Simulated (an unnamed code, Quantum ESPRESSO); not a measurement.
## SiC (001), wurtzite: a film clamped to its substrate

A thin film takes the in-plane lattice of its substrate and is free along the normal. How do the free axis and the stress follow the misfit? The strained cell has c along the film normal; unstrained it is a = 3.0759 Å, b = 3.0759 Å, c = 5.0477 Å, α = 90.00°, β = 90.00°, γ = 120.00°, with 4 atoms.

Calculated with the unnamed code, PBEsol, PAW files of the set soft_1, cutoff 600 eV, Fermi–Dirac smearing 0.02 eV, k-mesh 10×10×6, no spin polarisation, no spin-orbit coupling.

Relaxed positions at 0 %:

```
atom       x       y       z
  Si  0.3333  0.6667  0.0009
  Si  0.6667  0.3333  0.5009
   C  0.6667  0.3333  0.1251
   C  0.3333  0.6667  0.6251
```

| ε∥ (%) | a (Å) | c (Å) | ε⊥ (%) | σ (GPa, tension positive) |
| --- | --- | --- | --- | --- |
| −3 | 2.9836 | 5.0821 | 0.682 | −20.36 |
| −2 | 3.0144 | 5.0701 | 0.445 | −13.06 |
| 0 | 3.0759 | 5.0477 | 0.000 | 0.00 |
| 1 | 3.1067 | 5.0372 | −0.207 | 5.78 |
| 2 | 3.1374 | 5.0273 | −0.404 | 11.09 |
| 3 | 3.1682 | 5.0178 | −0.592 | 15.95 |

**Question.** A film of this kind shows the reflection with d = c/2 at 2θ = 35.462° (Cu Kα1, λ = 1.5406 Å). What are its in-plane strain and stress?

Least squares with y = y0 + y1 ε + y2 ε² (ε in %) gives ε⊥ = 0.000 + (−0.2123) ε + (0.0050) ε² and σ = −0.01 + (6.047) ε + (−0.244) ε² GPa. The linear terms put the ratio of free to applied strain at −0.212 and the biaxial modulus at 605 GPa.

Bragg's law gives c = 2λ/(2 sin θ) = 5.0586 Å, so ε⊥ = 0.217 %. Solving the quadratic for the root near zero gives ε∥ = −1.00 % and σ = −6.29 GPa. The run was made at −1 % and its stress is −6.27 GPa.

With c as the unique axis, zero normal stress gives ε⊥/ε∥ = −2C13/C33 for relaxed atoms, so 2C13/C33 is about 0.21.

The negative ε² term means that the crystal stiffens in compression and softens in tension.

The same fit over all rows at other levels or in other programs gives the strain ratio = −0.209 with PBEsol (Quantum ESPRESSO, GBRV), −0.202 with PBEsol (Quantum ESPRESSO, PseudoDojo) and −0.208 with LDA (Quantum ESPRESSO, GBRV).

Wall times in the study that this comes from, which may hold more runs than are used here (SiC, 4 atoms, k-mesh 10×10×6), on shared hosts:

| program | run | level | cutoff | hardware | runs | wall time |
| --- | --- | --- | --- | --- | --- | --- |
| unnamed code | cell relaxation | PBEsol | 600 eV | 8 threads of Arm Neoverse V1 | 1 | 4.3 s |
| unnamed code | cell relaxation and bands | PBEsol | 600 eV | 8 threads of Arm Neoverse V1 | 7 | 3.2 to 5.8 s each |

[Logs are printed without paths, hosts, clocks, repeated set-up lines and the standing remarks that a program may print on its own settings, such as how far it seeks lower states.]

[This study's Quantum ESPRESSO runs used version 7.5.]
